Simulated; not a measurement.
# Re(0001) / 6.0 Å vacuum / Au(111) under bias

Wanted: I(V), the biased transmission and the potential profile of Re(0001) / 6.0 Å vacuum / Au(111).

Method: plane-wave DFT, PBE, PAW files; density and current solved under bias between two reservoirs (Landauer), atoms on ideal sites; PAW set soft_1.

**1. The starting structure**

The cell holds 21 atoms: 11 Re and 10 Au. Its edges and angles: a = 2.761 Å, b = 2.761 Å, c = 65.412 Å, α = 90.0°, β = 90.0°, γ = 120.0°. It derives from Re and Au. Regions: left lead, 11 atoms (11 Re); right lead, 10 atoms (10 Au). Vacuum lies along c.

**2. The bias sweep**

The density is solved on a 8×8 mesh with one point along the slab's normal, since vacuum closes the cell; the transmission takes a finer 18×18 mesh, because tunnelling weighs small parts of the zone. The current is taken at 300 K, and the energy step of 0.036 eV resolves that Fermi function; the density is filled with the wider smearing of 0.1 eV, which the coarser mesh needs. The outer part of each lead acts as a reservoir. Both signs of the bias are run because the two electrodes differ.

The input, input.yaml:

```yaml
crystal:
  lattice:
    - [2.7608, 0.0, 0.0]
    - [-1.3804, 2.3909229348, 0.0]
    - [0.0, 0.0, 65.4118357462]
  atoms:
    - { symbol: Re, position: [0.3333333333, 0.6666666667, 0.1070142723] }
    - { symbol: Re, position: [0.6666666667, 0.3333333333, 0.1410922029] }
    - { symbol: Re, position: [0.3333333333, 0.6666666667, 0.1751701335] }
    - { symbol: Re, position: [0.6666666667, 0.3333333333, 0.2092480641] }
    - { symbol: Re, position: [0.3333333333, 0.6666666667, 0.2433259947] }
    - { symbol: Re, position: [0.6666666667, 0.3333333333, 0.2774039253] }
    - { symbol: Re, position: [0.3333333333, 0.6666666667, 0.311481856] }
    - { symbol: Re, position: [0.6666666667, 0.3333333333, 0.3455597866] }
    - { symbol: Re, position: [0.3333333333, 0.6666666667, 0.3796377172] }
    - { symbol: Re, position: [0.6666666667, 0.3333333333, 0.4137156478] }
    - { symbol: Re, position: [0.3333333333, 0.6666666667, 0.4477935784] }
    - { symbol: Au, position: [0.0, 0.0, 0.5395200975] }
    - { symbol: Au, position: [0.3333333333, 0.6666666667, 0.5787940564] }
    - { symbol: Au, position: [0.6666666667, 0.3333333333, 0.6180680153] }
    - { symbol: Au, position: [0.0, 0.0, 0.6573419743] }
    - { symbol: Au, position: [0.3333333333, 0.6666666667, 0.6966159332] }
    - { symbol: Au, position: [0.6666666667, 0.3333333333, 0.7358898921] }
    - { symbol: Au, position: [0.0, 0.0, 0.775163851] }
    - { symbol: Au, position: [0.3333333333, 0.6666666667, 0.8144378099] }
    - { symbol: Au, position: [0.6666666667, 0.3333333333, 0.8537117688] }
    - { symbol: Au, position: [0.0, 0.0, 0.8929857277] }
kpoints:
  mp_grid: { grid: [8, 8, 1] }
hamiltonian:
  xc: pbe
  pseudopotentials: { kind: paw, paw: { folder: soft_1 } }
scf:
  occupations: { method: fermi_dirac, width: 0.1 }
  max_iter: 80
output:
  current_voltage:
    leads: [[4, 6], [15, 16]]
    bias: [0.5, -0.5, 1.0, -1.0]
    kmesh: [18, 18]
    de: 0.036
    electrode_ends: [10, 11]
  write_potential: true
  write_density: true
  volumetric_format: npy
  elf: true
```

The run is started by

```console
$ dft run input.yaml --threads 4 --pin off --max-ram 15360MiB --backend cpu --events-out ev --progress --plain --runs-dir out
```

Numbers of over 12 decimals in the logs are rounded to 6 here.

Log:

```text
Engine: dft, aarch64-unknown-linux-gnu
Pseudopotentials: kind: paw
Pseudopotential: Re, paw, valence charge 15, recommended cutoff 420 eV (normal), soft_1/Re.paw
Pseudopotential: Au, paw, valence charge 19, recommended cutoff 420 eV (normal), soft_1/Au.paw
Functional definition: PBE
  parameter kappa = 0.804
  parameter beta = 0.066725
  exchange = pbe_x(kappa = kappa, mu = beta*pi^2/3)
  correlation = pbe_c(beta = beta)
Crystal: 21 atoms, lattice volume = 431.774 Å³
Basis set: ecut = 420 eV, 8421 PW (Γ)
Bands: 213, of which v1, the nominal top of the filled ones, is band 178 counted from 1 (177 counted from 0)
Symmetry: 6 space group operations
Space group: P3m1 (ITA 156), of the structure as read, at distance tolerance 7.6e-5 Å
k-points: 10 of 64 (time reversal used)
Non-local potential: Re, projectors of the file, l = 0: 3, l = 1: 2, l = 2: 2, l = 3: 1
Non-local potential: Au, projectors of the file, l = 0: 3, l = 1: 2, l = 2: 2, l = 3: 1
PAW form: soft (Blöchl's): semilocal exchange-correlation on the pseudo side does not see the compensation charge
PAW one-centre angular grid: Re, 590 points (default); XC on 64 Gauss nodes
PAW one-centre angular grid: Au, 590 points (default); XC on 64 Gauss nodes
Initial wavefunctions: pseudopotential atomic-orbital guess
Functional: x = pbe(κ = 0.804, μ = 0.219515), c = pbe(β = 0.066725)
SCF iter   1: F=—  HF=-251096.552374 eV  |F-HF|=—  |Δ(HF+E_count)|=         —  Δρ=1.35e-1  dr2=1.90e4  ethr=3.10e-3  ⟨swp⟩=6.8  Hψ=7948  notcnv=0  defer=22
preconditioner: auto → LDOS  [metal: Δε(μ)=0.015 eV  Ē_g=6.172 eV  σ=0.100 eV  W_gap=0.04  n_scr=84 (ndim 8)  ℏωp=24.4 eV  f_vac=0.208  D(μ)=24.88/eV (n_scr^D=300)  β→1.0]
SCF iter   2: F=—  HF=-251077.442129 eV  |F-HF|=—  |Δ(HF+E_count)|=    1.91e1  Δρ=6.29e-2  dr2=3.09e2  ethr=3.10e-3  ⟨swp⟩=3.0  Hψ=4881  notcnv=0  defer=56
SCF iter   3: F=—  HF=-251073.391312 eV  |F-HF|=—  |Δ(HF+E_count)|=    4.05e0  Δρ=3.89e-2  dr2=3.85e1  ethr=3.10e-3  ⟨swp⟩=3.1  Hψ=4551  notcnv=0  defer=114
SCF iter   4: F=—  HF=-251071.946526 eV  |F-HF|=—  |Δ(HF+E_count)|=    1.44e0  Δρ=2.37e-2  dr2=4.05e0  ethr=3.10e-3  ⟨swp⟩=2.9  Hψ=4232  notcnv=0  defer=116
SCF iter   5: F=—  HF=-251070.905962 eV  |F-HF|=—  |Δ(HF+E_count)|=    1.04e0  Δρ=3.33e-3  dr2=1.08e0  ethr=1.14e-3  ⟨swp⟩=3.0  Hψ=4356  notcnv=0  defer=116
SCF iter   6: F=—  HF=-251070.892550 eV  |F-HF|=—  |Δ(HF+E_count)|=   1.34e-2  Δρ=1.06e-3  dr2=1.74e-1  ethr=3.04e-4  ⟨swp⟩=1.8  Hψ=2671  notcnv=0  defer=113
SCF iter   7: F=—  HF=-251070.893155 eV  |F-HF|=—  |Δ(HF+E_count)|=   6.05e-4  Δρ=4.88e-4  dr2=3.03e-2  ethr=4.89e-5  ⟨swp⟩=1.4  Hψ=2408  notcnv=0  defer=113
SCF iter   8: F=—  HF=-251070.893175 eV  |F-HF|=—  |Δ(HF+E_count)|=   2.01e-5  Δρ=1.29e-4  dr2=4.32e-3  ethr=8.54e-6  ⟨swp⟩=1.4  Hψ=2129  notcnv=0  defer=113
SCF iter   9: F=—  HF=-251070.893250 eV  |F-HF|=—  |Δ(HF+E_count)|=   7.52e-5  Δρ=8.31e-5  dr2=1.07e-3  ethr=1.22e-6  ⟨swp⟩=1.7  Hψ=2211  notcnv=0  defer=113
SCF iter  10: F=—  HF=-251070.893258 eV  |F-HF|=—  |Δ(HF+E_count)|=   7.39e-6  Δρ=1.80e-5  dr2=9.79e-6  ethr=3.03e-7  ⟨swp⟩=1.7  Hψ=2441  notcnv=0  defer=113
SCF iter  11: F=—  HF=-251070.893633 eV  |F-HF|=—  |Δ(HF+E_count)|=   3.76e-4  Δρ=1.58e-5  dr2=2.34e-6  ethr=2.76e-9  ⟨swp⟩=3.0  Hψ=3920  notcnv=0  defer=113
SCF iter  12: F=—  HF=-251070.893633 eV  |F-HF|=—  |Δ(HF+E_count)|=   1.17e-7  Δρ=1.39e-5  dr2=2.09e-6  ethr=6.60e-10  ⟨swp⟩=3.0  Hψ=4095  notcnv=0  defer=113
SCF iter  13: F=-251070.893633 eV  HF=-251070.893633 eV  |F-HF|=7.97e-8  |Δ(HF+E_count)|=   4.05e-7  Δρ=3.41e-6  dr2=9.38e-8  ethr=2.82e-11  ⟨swp⟩=11.7  Hψ=9857  notcnv=0
SCF 1 converged in 13 iterations: F = -251070.893633 eV  dr2 = 9.38e-8
  greatest PAW one-centre occupation: 1.000 electrons in one spin orbital (limit 2), on the Au atom at site 11 (counted from 0), in its partial waves of l = 0
bias +0 V, iteration  1: dr2 1.44e-1 eV, mean Fermi level 16.0777 eV
bias +0 V, iteration  2: dr2 6.00e-3 eV, mean Fermi level 16.0764 eV
bias +0 V, iteration  3: dr2 6.97e-4 eV, mean Fermi level 16.0783 eV
bias +0 V, iteration  4: dr2 5.81e-5 eV, mean Fermi level 16.0778 eV
bias +0 V, iteration  5: dr2 5.55e-6 eV, mean Fermi level 16.0779 eV
bias +0 V, iteration  6: dr2 6.67e-7 eV, mean Fermi level 16.0781 eV
bias +0 V, iteration  7: dr2 1.49e-7 eV, mean Fermi level 16.0781 eV
bias +0 V, iteration  8: dr2 7.62e-9 eV, mean Fermi level 16.0781 eV
bias +0.5 V, iteration  1: dr2 1.01e2 eV, mean Fermi level 15.9275 eV
bias +0.5 V, iteration  2: dr2 4.67e1 eV, mean Fermi level 16.0064 eV
bias +0.5 V, iteration  3: dr2 4.14e0 eV, mean Fermi level 16.0948 eV
bias +0.5 V, iteration  4: dr2 5.91e-2 eV, mean Fermi level 16.0845 eV
bias +0.5 V, iteration  5: dr2 4.38e-4 eV, mean Fermi level 16.0805 eV
bias +0.5 V, iteration  6: dr2 2.72e-4 eV, mean Fermi level 16.0805 eV
bias +0.5 V, iteration  7: dr2 2.45e-5 eV, mean Fermi level 16.0805 eV
bias +0.5 V, iteration  8: dr2 5.88e-6 eV, mean Fermi level 16.0805 eV
bias +0.5 V, iteration  9: dr2 2.70e-6 eV, mean Fermi level 16.0805 eV
bias +0.5 V, iteration 10: dr2 1.96e-7 eV, mean Fermi level 16.0805 eV
bias +0.5 V, iteration 11: dr2 3.16e-9 eV, mean Fermi level 16.0805 eV
bias -0.5 V, iteration  1: dr2 9.61e-3 eV, mean Fermi level 16.0766 eV
bias -0.5 V, iteration  2: dr2 1.08e-2 eV, mean Fermi level 16.0772 eV
bias -0.5 V, iteration  3: dr2 4.96e-4 eV, mean Fermi level 16.0777 eV
bias -0.5 V, iteration  4: dr2 3.43e-5 eV, mean Fermi level 16.0780 eV
bias -0.5 V, iteration  5: dr2 1.96e-5 eV, mean Fermi level 16.0779 eV
bias -0.5 V, iteration  6: dr2 8.58e-7 eV, mean Fermi level 16.0780 eV
bias -0.5 V, iteration  7: dr2 2.89e-7 eV, mean Fermi level 16.0780 eV
bias -0.5 V, iteration  8: dr2 6.45e-8 eV, mean Fermi level 16.0780 eV
bias +1 V, iteration  1: dr2 3.40e-2 eV, mean Fermi level 16.0801 eV
bias +1 V, iteration  2: dr2 7.76e-3 eV, mean Fermi level 16.0813 eV
bias +1 V, iteration  3: dr2 7.96e-4 eV, mean Fermi level 16.0821 eV
bias +1 V, iteration  4: dr2 3.84e-5 eV, mean Fermi level 16.0823 eV
bias +1 V, iteration  5: dr2 4.03e-5 eV, mean Fermi level 16.0821 eV
bias +1 V, iteration  6: dr2 5.13e-6 eV, mean Fermi level 16.0822 eV
bias +1 V, iteration  7: dr2 9.17e-7 eV, mean Fermi level 16.0822 eV
bias +1 V, iteration  8: dr2 3.63e-8 eV, mean Fermi level 16.0822 eV
bias -1 V, iteration  1: dr2 7.26e-2 eV, mean Fermi level 16.0761 eV
bias -1 V, iteration  2: dr2 1.02e-1 eV, mean Fermi level 16.0760 eV
bias -1 V, iteration  3: dr2 3.99e-3 eV, mean Fermi level 16.0772 eV
bias -1 V, iteration  4: dr2 6.01e-4 eV, mean Fermi level 16.0782 eV
bias -1 V, iteration  5: dr2 1.27e-4 eV, mean Fermi level 16.0781 eV
bias -1 V, iteration  6: dr2 5.79e-5 eV, mean Fermi level 16.0779 eV
bias -1 V, iteration  7: dr2 8.08e-6 eV, mean Fermi level 16.0781 eV
bias -1 V, iteration  8: dr2 4.89e-6 eV, mean Fermi level 16.0781 eV
bias -1 V, iteration  9: dr2 3.31e-7 eV, mean Fermi level 16.0782 eV
bias -1 V, iteration 10: dr2 4.97e-8 eV, mean Fermi level 16.0782 eV
transmission: 141 of 1406 steps passed
transmission: 282 of 1406 steps passed
[...]
transmission: 1406 of 1406 steps passed
WARN: The output density's exchange-correlation potential varies sharply where the density is thin. Do not read a vacuum level from v_tot or v_xc, or from such a field of the output density. On a cell that repeats whose density bears no net charge and no dipole along the vacuum's axis use v_es (v_loc + v_h of the components); under efield.dipole_correction with no amplitude use v_es + v_field, which holds any externa [...]
SCF converged after 13 iterations
Free energy (F): -251070.893633 eV
Harris-Foulkes:  -251070.893633 eV  (|F-HF|=7.97e-8)
Internal energy: -251070.427312 eV  (E = F + TS)
E sigma→0 (E₀):  -251070.660473 eV
Entropy (-TS):   -0.466321 eV (-22.206 meV/atom)
Fermi energy:    16.069638 eV
--- Per-component energies (eV) ---
  E_band       = -5073.248507
  E_kinetic    = 11531.912516
  E_local      = -517029.875487  (includes V_loc(G=0)·N_el)
  E_nonlocal   = 1861.613763
  E_hartree    = 254998.128602
  E_xc         = -6074.859499
  E_vxc        = -5805.417931  (∫ρ·V_xc dr)
  E_paw        = -193065.984401  (= ΣΔE_a)
  E_vpaw       = -5627.722660  (= ΣTr[D̂ρ^β])
  E_aug_tail   = 0.016235  (compensation charges beyond the density's cutoff)
  E_ewald      = 196708.620958
  E_smearing   = -0.466321  (= −TS)
  E_closure    = 0.000000  (closes the sum)
  Σ components = -251070.893633   (vs F -251070.893633, Δ=0.00e0)
--- Band table (eV; the first three rows and the last of 10) ---
  k-point 0: bands = [... 174 lower, 14.6460, 14.6460, 14.8280, 14.8280, 14.9101, 14.9977, 14.9977, 15.0506, ... 31 higher]
  k-point 1: bands = [... 174 lower, 14.9486, 14.9598, 14.9598, 14.9891, 15.0819, 15.1336, 15.1572, 15.2907, ... 31 higher]
  k-point 2: bands = [... 174 lower, 15.1864, 15.2059, 15.2179, 15.3691, 15.4216, 15.6747, 15.9529, 16.0081, ... 31 higher]
  k-point 9: bands = [... 174 lower, 17.1953, 17.9290, 18.1388, 18.1609, 18.6897, 18.6973, 18.7392, 18.8688, ... 31 higher]
--- Current–voltage curve ---
  leads      : [4, 6] from 7.00 to 29.29 and [15, 16] from 35.29 to 58.41 Å, reservoirs outside 21.19 and 43.70
  electrodes : end at 29.29 and 35.29 Å
  density    : 236 bands, filled at a thermal energy of 1.000e-1 eV; current at 300 K
  bias (V)   current (A)   every other point   every other energy   edges, levels   drop (V)   electrons moved   misfit (meV)   iterations
        +0      0.0000e0            0.0000e0             0.0000e0        0.0000e0     +0.000            0.00e0          103.3   8
      +0.5     2.2724e-7           2.1391e-7            2.2971e-7       2.4331e-9     +0.492           5.45e-3          104.6   11
      -0.5    -1.9403e-7          -2.0141e-7           -1.9407e-7       4.4146e-9     -0.497          -6.00e-3          102.5   8
        +1     4.0810e-7           3.3102e-7            4.1142e-7       1.8106e-9     +0.982           1.07e-2          104.6   8
        -1    -3.8779e-7          -3.7658e-7           -3.8802e-7      7.1706e-11     -0.994          -1.20e-2          101.9   10
  At 0 V the conductance is 2.5523e-7 S, 3.8666e12 S/m².
```

Run time: 11 min. Hardware: 4 threads of Arm Neoverse V2, shared host; peak memory 2.9 GiB; 36 min of CPU time.

The column dr2 measures how far the density is from self-consistency, as an energy; F and HF (Harris–Foulkes) agree once it is small.

This step gave:

```yaml
free_energy: -251070.8936 eV
energy_at_zero_smearing: -251070.6605 eV
fermi_energy: 16.07 eV
conductance_at_0_v: 3.87e12 S/m²
conductance_at_0_v_per_cell: 0.003294 G₀
current_at_0p5_v: 2.27e-7 A
voltage_drop_at_0p5_v: 0.4921 V
current_at_minus_0p5_v: -1.94e-7 A
voltage_drop_at_minus_0p5_v: -0.4965 V
current_at_1_v: 4.08e-7 A
voltage_drop_at_1_v: 0.9815 V
current_at_minus_1_v: -3.88e-7 A
voltage_drop_at_minus_1_v: -0.9940 V
cell_area: 6.601 Å²
i_v_at_the_lowest_positive_bias_per_cell: 0.005866 G₀
```

Cell area 6.601 Å². Current through one cell, I against bias:

```csv
bias (V),"current through one cell, I (nA)"
-1.000,-388
-0.500,-194
0.000,0
0.500,227
1.000,408
```

Curves for up to five of the biases; the window between the two Fermi levels is ±V/2. Transmission per spin, zone mean against energy, zero at the mean Fermi level; read off at these points:

```csv
energy (eV),0 V,0.5 V,-0.5 V,1 V,-1 V
-0.792,-,-,-,0.00282,0.00360
-0.720,-,-,-,0.00244,0.00280
-0.648,-,-,-,0.00783,0.00247
-0.540,-,0.00435,0.00364,0.00508,0.00259
-0.468,-,0.00664,0.00288,0.00238,0.00254
-0.396,-,0.00678,0.00280,0.00305,0.00321
-0.324,-,0.00662,0.00348,0.00344,0.00345
-0.252,0.00364,0.00805,0.00161,0.00871,0.00604
-0.144,0.00308,0.00674,0.00335,0.00589,0.00502
-0.072,0.0232,0.00612,0.00363,0.00457,0.00507
0.000,0.00226,0.00396,0.00710,0.00516,0.00341
0.072,0.00319,0.00308,0.00462,0.00555,0.00344
0.144,0.00343,0.00712,0.0118,0.00505,0.0135
0.252,0.0110,0.00283,0.00334,0.00401,0.00292
0.324,-,0.00307,0.00358,0.00303,0.00324
0.396,-,0.00313,0.00577,0.0189,0.00720
0.468,-,0.00625,0.00355,0.00161,0.00533
0.540,-,0.00481,0.00362,0.00237,0.00644
0.648,-,-,-,0.00230,0.00381
0.720,-,-,-,0.00778,0.00397
0.792,-,-,-,0.00391,0.00397
```

Table of open channels of the leads at 0 V, zone mean by energy, zero at the Fermi level:

```csv
energy (eV),channels left,channels right
-0.288,1.40,0.676
-0.252,1.33,0.657
-0.216,1.49,0.657
-0.180,1.41,0.657
-0.144,1.41,0.657
-0.108,1.30,0.694
-0.072,1.32,0.694
-0.036,1.28,0.694
0.000,1.33,0.694
0.036,1.33,0.694
0.072,1.31,0.694
0.108,1.30,0.731
0.144,1.30,0.731
0.180,1.35,0.769
0.216,1.34,0.769
0.252,1.32,0.769
0.288,1.36,0.769
```

The Hartree potential energy less that at 0 V, planar mean by z:

```csv
z (Å),0.5 V (eV),-0.5 V (eV),1 V (eV),-1 V (eV)
0,0.0026,-0.0102,0.0104,-0.0189
5,0.235,-0.234,0.470,-0.468
10,0.252,-0.250,0.504,-0.500
15,0.252,-0.250,0.503,-0.499
20,0.250,-0.249,0.497,-0.498
25,0.247,-0.248,0.489,-0.496
30,0.242,-0.250,0.486,-0.502
35,-0.236,0.240,-0.463,0.477
40,-0.246,0.249,-0.489,0.499
45,-0.243,0.248,-0.485,0.496
50,-0.247,0.249,-0.493,0.498
55,-0.247,0.250,-0.496,0.499
60,-0.238,0.235,-0.471,0.470
65,-0.0173,0.00920,-0.0289,0.0198
```

Valence density in the ca plane at fractional y = 0.667, with atoms of Re and Au within 0.2 Å of it. It is the smooth field of the valence electrons, not physical close to the nuclei.

Ten steps, logarithmic in the rise over the least value, from '0' (0 e/Å³) to '9' (13 e/Å³), each cell a mean:
```
23332235543223332100000000013565321223321235
23332235543223332100000000013565321223321235
35543234433334542100000000012444322345532224
57764333333357764200000000011233222478753222
78875322223468885200000000001222113689974212
78875322223468885200000000001222113689974212
67764323333357774200000000011233222578863222
45543234433335543100000000012444322356532223
```
Columns run along c (16.0 Å, from fractional 0.37 to 0.62 of the cell), rows up along a (2.8 Å). Atoms in or near the plane, at fractional coordinates: Re at (0.38, 0.33), Re at (0.45, 0.33), Au at (0.58, 0.33).

Electrostatic potential energy in the ca plane at fractional y = 0.667, with atoms of Re and Au within 0.2 Å of it. With pseudopotentials it is smooth inside the atoms' cores, unlike the true potential.

Values in eV, 5 rows by 16 columns, each cell a mean:
```
 13  14  -2  -3  14  13  19  21  21  20   6  -3  17  14  16   7
 -3   6   4   4   7  -3  17  21  21  20  11   5  16  -1  11  11
-41 -18  14  14 -18 -40  11  21  21  21  17  16  11 -28  -6  16
-45 -23  15  15 -22 -45  10  20  21  21  18  17   9 -31  -9  17
-16  -1   9   9   0 -16  16  21  21  21  13   9  15 -12   6  14
```
Columns run along c (16.0 Å, from fractional 0.37 to 0.62 of the cell; values clipped at the 3rd and 97th percentile), rows up along a (2.8 Å). Atoms in or near the plane, at fractional coordinates: Re at (0.38, 0.33), Re at (0.45, 0.33), Au at (0.58, 0.33).

ELF in the ca plane at fractional y = 0.667, with atoms of Re and Au within 0.2 Å of it. It is the smooth field of the valence electrons, not physical close to the nuclei.

Ten even steps from '0' (0.00) to '9' (0.75), each cell a mean:
```
44444335543443445542100001234555422233322235
44444335643444455542100001234555422233322235
34543434434434543321000001223444322345432234
58974443335458974211000000123333222467653223
88795455455478796210000000122332223579864222
88795455455478796210000000122332223579864222
68974454345458984211000000123333222567753223
35543433334435543221000001223444322345542234
```
Columns run along c (16.0 Å, from fractional 0.37 to 0.62 of the cell), rows up along a (2.8 Å). Atoms in or near the plane, at fractional coordinates: Re at (0.38, 0.33), Re at (0.45, 0.33), Au at (0.58, 0.33).

The biased cycles converged, and the potential of a lead differs from one period to the next by at most 105 meV, more than the few hundredths of an eV wanted.

By hand: at 1 V the transmission averages 0.00546 per spin between −V/2 and V/2, so I ≈ G0 T V = 7.748×10⁻⁵ S × 0.00546 × 1 V = 4.2e-7 A, against 4.1e-7 A from the program's sum.

**3. Differences of the sweep**

This step: plane-wave DFT, PBE, PAW files; density and current solved under bias between two reservoirs (Landauer), differences of the sweep; PAW set soft_1.

The dI/dV by differences by bias:

```csv
bias (V),dI/dV by differences (G0 a cell)
-0.750,0.00500
-0.250,0.00501
0.250,0.00587
0.750,0.00467
```

Rectification, by row:

```csv
|V| (V),I(+V) / |I(-V)|
0.5,1.171
1,1.052
```

(Continued in part 2 of 2.)

[Logs are printed without paths, hosts, clocks, repeated set-up lines and the standing remarks that a program may print on its own settings, such as how far it seeks lower states.]

[Hosts, paths, dates, database ids (printed as entryN), source tags and the programs' standing remarks are cut or masked in the printed files.]
